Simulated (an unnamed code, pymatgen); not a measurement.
**What does Zn₃Br look like in a diffractometer?**

Space group Fm-3m (no. 225), a = 7.0122 Å.

```
site  atom    x    y    z
  4a    Br    0    0    0
  4b    Zn  1/2    0    0
  8c    Zn  1/4  1/4  3/4
```

The structure is made up (other elements in a known structure type) and was relaxed with DFT (r2SCAN) in that symmetry; it need not be stable.

Q: Which lines appear with neutrons of λ = 1.622 Å between 10° and 105°, and how strong are they (lines of intensity 0.5 or more; no thermal factor)?

| 2θ (°) | d (Å) | I | hkl |
| --- | --- | --- | --- |
| 38.188 | 2.4792 | 100.0 | 220 |
| 55.112 | 1.7531 | 26.6 | 400 |
| 69.026 | 1.4314 | 76.5 | 422 |
| 81.724 | 1.2396 | 31.2 | 440 |
| 94.019 | 1.1087 | 55.4 | 620 |

The strongest lines are 220 at 38.19°, 422 at 69.03° and 620 at 94.02°. These are simulated lines (pymatgen; kinematic powder neutron diffraction, constant wavelength, bound coherent scattering lengths of natural elements, Lorentz factor 1/(sin² θ cos θ), nuclear scattering alone).

Intensity goes as |F|² × multiplicity × Lorentz factor, with F = Σ b exp(−B s²) × Σ exp 2πi(hx + ky + lz) over the elements, s = sin θ/λ (b in fm):

| hkl | s (Å⁻¹) | Br: b·T × phase sum | Zn: b·T × phase sum | abs F | m | L | I |
| --- | --- | --- | --- | --- | --- | --- | --- |
| 220 | 0.202 | 6.79 × (4.00) | 5.68 × (12.00) | 95.3 | 12 | 9.9 | 100.0 |
| 422 | 0.349 | 6.79 × (4.00) | 5.68 × (12.00) | 95.3 | 24 | 3.8 | 76.5 |
| 620 | 0.451 | 6.79 × (4.00) | 5.68 × (12.00) | 95.3 | 24 | 2.7 | 55.4 |

For 220, |F| is 100 % of what all atoms in phase would give; for 220 it is 100 %.

Measured cost of the runs behind these results (Zn3Br), all on 4 threads of AMD EPYC 7B13 (Zen 3), shared host:

| program | run | level | atoms | k-mesh | cutoff | wall time |
| --- | --- | --- | --- | --- | --- | --- |
| pymatgen | neutron powder pattern | – | – | – | – | 1.9 s |
| unnamed code | cell relaxation | r2SCAN | 4 | 7×7×7 | 500 eV | 4.5 s |

[Logs are printed without paths, hosts, clocks, repeated set-up lines and the standing remarks that a program may print on its own settings, such as how far it seeks lower states.]

[A formula made up here can match a known compound.]
